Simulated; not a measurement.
# Debugging a many-body input for NiS2 (pentagonal sheet)

Aim: the G0W0 gap of NiS2 (pentagonal sheet). The first input has a fault.

Calculated with an electronic-structure code; G0W0 on PBE, plane waves, PAW.

In doubt: one-shot GW on d or f shells is unsure, so the values of those runs are not to be relied on.

### 1. The starting structure

The cell holds 6 atoms: 2 Ni and 4 S. Its edges and angles: a = 5.219 Å, b = 5.330 Å, c = 25.500 Å, α = 90.0°, β = 90.0°, γ = 90.0°. Vacuum lies along c.

The structure was relaxed with PBE. The runs that relaxed it are not among those shown. The default PAW set here is soft_2. Its files were made with PBE. The Coulomb interaction is cut off across the vacuum.

### 2. First try

input.yaml reads:

```yaml
crystal:
  lattice:
    - [5.2194619928, 0.0, 0.0]
    - [0.0, 5.3295523512, 0.0]
    - [0.0, 0.0, 25.5]
  atoms:
    - { symbol: Ni, position: [0.0, 0.0, 0.5] }
    - { symbol: Ni, position: [0.5, 0.5, 0.5] }
    - { symbol: S, position: [0.1173714194, 0.3756028485, 0.4774467022] }
    - { symbol: S, position: [0.8826285806, 0.6243971515, 0.5225532978] }
    - { symbol: S, position: [0.3826285806, 0.8756028485, 0.4774467022] }
    - { symbol: S, position: [0.6173714194, 0.1243971515, 0.5225532978] }
  periodic: [true, true, false]
kpoints:
  mp_grid: { grid: [2, 2, 1] }
hamiltonian:
  xc: pbe
scf:
  occupations: { method: fixed }
  max_iter: 60
gw:
  n_empty_bands: 748
  ecut_chi: 60
  qp_bands: [v2, c2]
  qp_kpoints: band_edges
  screening: { model: contour_deformation }
total_charge: 2
```

Command:

```console
$ dft run input.yaml --threads 8 --pin off --max-ram 17510MiB --backend cpu --events-out ev --progress --plain --runs-dir out
```

Numbers of over 12 decimals in the logs are rounded to 6 here.

Log:

```text
Engine: dft, x86_64-unknown-linux-gnu
Pseudopotentials: kind: paw
Pseudopotential: Ni, paw, valence charge 18, recommended cutoff 420 eV (normal), Ni.paw
Pseudopotential: S, paw, valence charge 6, recommended cutoff 420 eV (normal), S.paw
Functional definition: PBE
  parameter kappa = 0.804
  parameter beta = 0.066725
  exchange = pbe_x(kappa = kappa, mu = beta*pi^2/3)
  correlation = pbe_c(beta = beta)
Crystal: 6 atoms, lattice volume = 709.344 Å³
Basis set: ecut = 420 eV, 13853 PW (Γ)
Bands: 35, of which v1, the nominal top of the filled ones, is band 29 counted from 1 (28 counted from 0)
Symmetry: 4 space group operations
Space group: P21/c (ITA 14), of the structure as read, at distance tolerance 8.9e-5 Å
k-points: 4
Non-local potential: Ni, projectors of the file, l = 0: 3, l = 1: 2, l = 2: 3, l = 3: 1
Non-local potential: S, projectors of the file, l = 0: 2, l = 1: 2, l = 2: 2
PAW form: soft (Blöchl's): semilocal exchange-correlation on the pseudo side does not see the compensation charge
PAW one-centre angular grid: Ni, 590 points (default); XC on 64 Gauss nodes
PAW one-centre angular grid: S, 110 points (default); XC on 64 Gauss nodes
Initial density: superposition of atomic densities (neutral atoms scaled as one to the charged cell's electrons: chi_scale 0, normalization atom), corrected by the library's trained network
Initial wavefunctions: pseudopotential atomic-orbital guess
Functional: x = pbe(κ = 0.804, μ = 0.219515), c = pbe(β = 0.066725)
SCF iter   1: F=—  HF=-15322.140199 eV  |F-HF|=—  |Δ(HF+E_count)|=         —  Δρ=1.66e-1  dr2=1.51e2  ethr=1.77e-3  ⟨swp⟩=12.5  Hψ=1168  notcnv=0  defer=14
preconditioner: auto → Resta (q_TF=auto, 1.797 Å⁻¹)  ε∞=1.7  [insulator: Δε(μ)=0.000 eV  Ē_g=11.184 eV  n_scr=78 (ndim 8)  ℏωp=9.0 eV  f_vac=0.809  ε∞_Penn≈1.7  vacuum switching on, ρ_ref=9.1e-3 e/Å³]
SCF iter   2: F=—  HF=-15386.608793 eV  |F-HF|=—  |Δ(HF+E_count)|=    6.45e1  Δρ=4.07e-1  dr2=9.86e2  ethr=1.77e-3  ⟨swp⟩=19.8  Hψ=1420  notcnv=0  defer=16  recentre
SCF iter   3: F=—  HF=-15294.102214 eV  |F-HF|=—  |Δ(HF+E_count)|=    9.25e1  Δρ=8.67e-2  dr2=4.89e1  ethr=1.77e-3  ⟨swp⟩=12.8  Hψ=1245  notcnv=0  defer=14
SCF iter   4: F=—  HF=-15287.535577 eV  |F-HF|=—  |Δ(HF+E_count)|=    6.57e0  Δρ=2.27e-2  dr2=1.35e0  ethr=1.77e-3  ⟨swp⟩=7.2  Hψ=634  notcnv=0  defer=14
SCF iter   5: F=—  HF=-15287.873720 eV  |F-HF|=—  |Δ(HF+E_count)|=   3.38e-1  Δρ=3.51e-2  dr2=7.16e0  ethr=1.77e-3  ⟨swp⟩=5.0  Hψ=475  notcnv=0  defer=10  recentre
SCF iter   6: F=—  HF=-15287.123651 eV  |F-HF|=—  |Δ(HF+E_count)|=   7.50e-1  Δρ=8.67e-3  dr2=2.64e-1  ethr=1.77e-3  ⟨swp⟩=4.8  Hψ=418  notcnv=0  defer=11
[...]
WARN: a fill by count may have filled part of one level: at k-index 2 the highest filled band, 3.481562 eV, and the lowest empty band, 3.481562 eV, stand 1.779e-12 eV apart, within the solve's uncertainty, 3.162e-4 eV. If they are one level, whatever splits it, however little, can move the result. A smearing (`scf.occupations.method` with a `width`) well over the split that the run's distortions make, where the deck  [...]
SCF 1 converged in 18 iterations: F = -15287.079000 eV  dr2 = 4.50e-8
[...]
WARN: gw: not made: G₀W₀ refused: G₀W₀: at fractional k = (0.000000, -0.500000, 0.000000) (k-index 1, counted from 0) the direct gap between bands 29 and 30 (counted from 1, as in the quasiparticle table) is 4.414e-12 eV on the levels of the self-consistent loop. The screening, and the Bethe–Salpeter stage where it is asked, divide by the energy of every transition. The gap must reach both 0.001 eV and the uncertainty on these two levels, 3.774e-4 eV. No gw key removes this requirement, and a k-mesh that leaves this point out does not give the crystal a gap there; drop the gw: section. The run goes on to what it still can, and will not end as completed
SCF converged after 18 iterations
Free energy (F): -15287.079000 eV
Harris-Foulkes:  -15287.079000 eV  (|F-HF|=3.78e-8)
Internal energy: -15287.079000 eV  (E = F + TS)
E sigma→0 (E₀):  -15287.079000 eV
Fermi energy:    3.481562 eV
--- Per-component energies (eV) ---
  E_band       = -1170.759373
  E_kinetic    = 971.291812
  E_local      = -74575.213284  (includes V_loc(G=0)·N_el, less the net charge's constant)
  E_nonlocal   = 1388.612185
  E_hartree    = 35127.797452
  E_xc         = -538.377700
  E_vxc        = -542.536235  (∫ρ·V_xc dr)
  E_paw        = -5662.089941  (= ΣΔE_a)
  E_vpaw       = -1073.711206  (= ΣTr[D̂ρ^β])
  E_aug_tail   = 0.001022  (compensation charges beyond the density's cutoff)
  E_net_charge = -41.469174  (net-charge term, which sets the zero of the potential)
  E_vnet       = 2405.212069  (what that term's constant and any electrons beyond the count give E_band)
  E_ewald      = 28042.368627
  E_smearing   = -0.000000  (= −TS)
  E_closure    = 0.000000  (closes the sum)
  Σ components = -15287.079000   (vs F -15287.079000, Δ=0.00e0)
--- Band table (eV) ---
  k-point 0: bands = [... 25 lower, 2.1836, 2.7559, 3.0408, 3.1274, 3.8128, 5.0294, 6.2927, 6.5339, ... 2 higher]
  k-point 1: bands = [... 25 lower, 2.6014, 2.9067, 2.9067, 3.3977, 3.3977, 5.0337, 5.0337, 6.2334, ... 2 higher]
  k-point 2: bands = [... 25 lower, 2.4427, 2.8341, 2.8341, 3.4816, 3.4816, 5.1219, 5.1219, 6.5019, ... 2 higher]
  k-point 3: bands = [... 25 lower, 2.4060, 2.8608, 2.8608, 2.9614, 2.9614, 4.3988, 4.3988, 7.1212, ... 2 higher]
Error: G₀W₀ refused: G₀W₀: at fractional k = (0.000000, -0.500000, 0.000000) (k-index 1, counted from 0) the direct gap between bands 29 and 30 (counted from 1, as in the quasiparticle table) is 4.414e-12 eV on the levels of the self-consistent loop. The screening, and the Bethe–Salpeter stage where it is asked, divide by the energy of every transition. The gap must reach both 0.001 eV and the uncertainty on these two levels, 3.774e-4 eV. No gw key removes this requirement, and a k-mesh that leaves this point out does not give the crystal a gap there; drop the gw: section
```

The job ended after 4.2 s (8 threads of Intel Xeon 6975P-C (Granite Rapids), shared host; peak memory 0.89 GiB).

**What went wrong?**

The self-consistent loop converged; the step after it was not made. The program's words: G₀W₀ refused: G₀W₀: at fractional k = (0.000000, -0.500000, 0.000000) (k-index 1, counted from 0) the direct gap between bands 29 and 30 (counted from 1, as in the quasiparticle table) is 4.414e-12 eV on the levels of the self-consistent loop. The screening, and the Bethe–Salpeter stage where it is asked, divide by the energy of every transition. The gap must reach both 0.001 eV and the uncertainty on these two levels, 3.774e-4 eV. No gw key removes this requirement, and a k-mesh that leaves thi

The fault: a charged cell. Adding or removing electrons leaves a partly filled band.

### 3. A better input

Now the one-shot GW correction: screening in the RPA, then the self-energy of the levels asked for.

Changes to input.yaml since step 2:

```diff
@@ -19,6 +19,5 @@
   occupations: { method: fixed }
-  max_iter: 60
 gw:
-  n_empty_bands: 748
-  ecut_chi: 60
+  n_empty_bands: 392
+  ecut_chi: 39.0
   qp_bands: [v2, c2]
@@ -26,2 +25 @@
   screening: { model: contour_deformation }
-total_charge: 2
```

Log:

```text
[...]
Crystal: 6 atoms, lattice volume = 709.344 Å³
Basis set: ecut = 420 eV, 13853 PW (Γ)
Bands: 36, of which v1, the nominal top of the filled ones, is band 30 counted from 1 (29 counted from 0)
[... 1 set-up line as in the run before ...]
[...]
k-points: 4
[...]
SCF iter   1: F=—  HF=-15289.148519 eV  |F-HF|=—  |Δ(HF+E_count)|=         —  Δρ=3.46e-3  dr2=3.15e-2  ethr=1.77e-3  ⟨swp⟩=7.2  Hψ=731  notcnv=0  defer=16
[...]
SCF iter   7: F=-15289.140545 eV  HF=-15289.140545 eV  |F-HF|=4.41e-8  |Δ(HF+E_count)|=   1.18e-6  Δρ=4.54e-6  dr2=7.64e-8  ethr=1.67e-10  ⟨swp⟩=19.0  Hψ=920  notcnv=0
SCF 1 converged in 7 iterations: F = -15289.140545 eV  dr2 = 7.64e-8
[...]
NSCF: frozen V_eff on 4 k-points
G₀W₀ screening: q 1/4
[... further progress lines ...]
SCF converged after 7 iterations
Free energy (F): -15289.140545 eV
[...]
Internal energy: -15289.140545 eV  (E = F + TS)
[...]
0    32     -3.1530    -9.9932    -4.0816   -14.9311  0.6683    -2.2379    -2.2966  root
     1    29     -5.7351   -31.3456     5.0935   -26.0214  0.6215    -5.9697    -5.9658  root
     1    30     -5.7351   -31.3456     5.0935   -26.0214  0.6215    -5.9697    -5.9658  root
     1    31     -4.0648   -20.0437    -3.1636   -24.1622  0.6489    -3.0354    -3.1099  root
     1    32     -4.0648   -20.0437    -3.1636   -24.1622  0.6489    -3.0354    -3.1099  root
     2    29     -5.5837   -32.6259     5.2585   -27.1195  0.6219    -5.8358    -5.8316  root
     2    30     -5.5837   -32.6259     5.2585   -27.1195  0.6219    -5.8358    -5.8316  root
     2    31     -4.0150   -18.9944    -3.0694   -22.9923  0.6505    -3.0295    -3.0865  root
     2    32     -4.0150   -18.9944    -3.0694   -22.9923  0.6505    -3.0295    -3.0865  root
     3    29     -6.1113   -39.2549     7.4738   -31.4605  0.5746    -6.4429    -6.4318  root ?
     3    30     -6.1113   -39.2549     7.4738   -31.4605  0.5746    -6.4429    -6.4318  root ?
     3    31     -4.5301   -25.5126    -2.4655   -28.9853  0.6407    -3.4504    -3.5229  root
     3    32     -4.5301   -25.5126    -2.4655   -28.9853  0.6407    -3.4504    -3.5229  root
[key lines of the parts left out:]
Fermi energy:    -5.328966 eV
```

Run time: 17 s. Hardware: 8 threads; peak memory 4.1 GiB.

This step gave:

```
bands summed                                 : 422
plane waves in the screening matrix          : 405
q-points in the mesh                         : 4
G0W0 gap on the mesh                         : 2.095 eV
k of the valence top                         : 0, 0, 0
k of the conduction bottom                   : -0.5, -0.5, 0
starting gap on the mesh                     : 0.7989 eV
Z at the valence top                         : 0.6191
Z at the conduction bottom                   : 0.6407
least direct G0W0 gap on the computed points : 2.347 eV
```

The gap on the mesh goes from 0.80 eV to 2.09 eV, a correction of +1.30 eV. Between the two edge states, bare exchange in place of the xc potential would open the gap by 9.31 eV, and correlation takes back 8.01 eV.

### 4. Results

* first try: the many-body step was refused after 4.2 s
* better run: G0W0 gap on the mesh 2.09 eV (2×2×1 mesh, 392 empty bands, screening to 39 eV)

In words: The second run differs in: empty bands, screening cutoff (eV), cell charge and iteration cap. Bands and cutoff are finite, so the gap is not at the basis limit. The miss can reach some tenths of an eV and take either sign; the mesh is an error of its own. Mesh or cutoff lie under what a gap needs, so these runs test behaviour and cost; their gaps are not to be quoted. The mesh in the plane is coarse for a sheet; gap and any exciton binding can still move on denser ones. The runs have no spin polarisation. For a closed low-spin shell that is the natural state; where a d or f shell is open it is a constraint, and the gap is then not the crystal's own. With d states at the gap, one-shot GW leans hard on its start.

[Paths, hosts, dates, memory and timing lines, banners, echoed tables and standing remarks are left out of the program output.]

[Logs are printed without paths, hosts, clocks, repeated set-up lines and the standing remarks that a program may print on its own settings, such as how far it seeks lower states.]

[Runs of the session that timed out or met a known fault of the program may be left out.]

[Cells called generated may have been cut or substituted from an entry of the Crystallography Open Database or the Materials Project.]

[Hosts, paths, dates, database ids (printed as entryN), source tags and the programs' standing remarks are cut or masked in the printed files.]
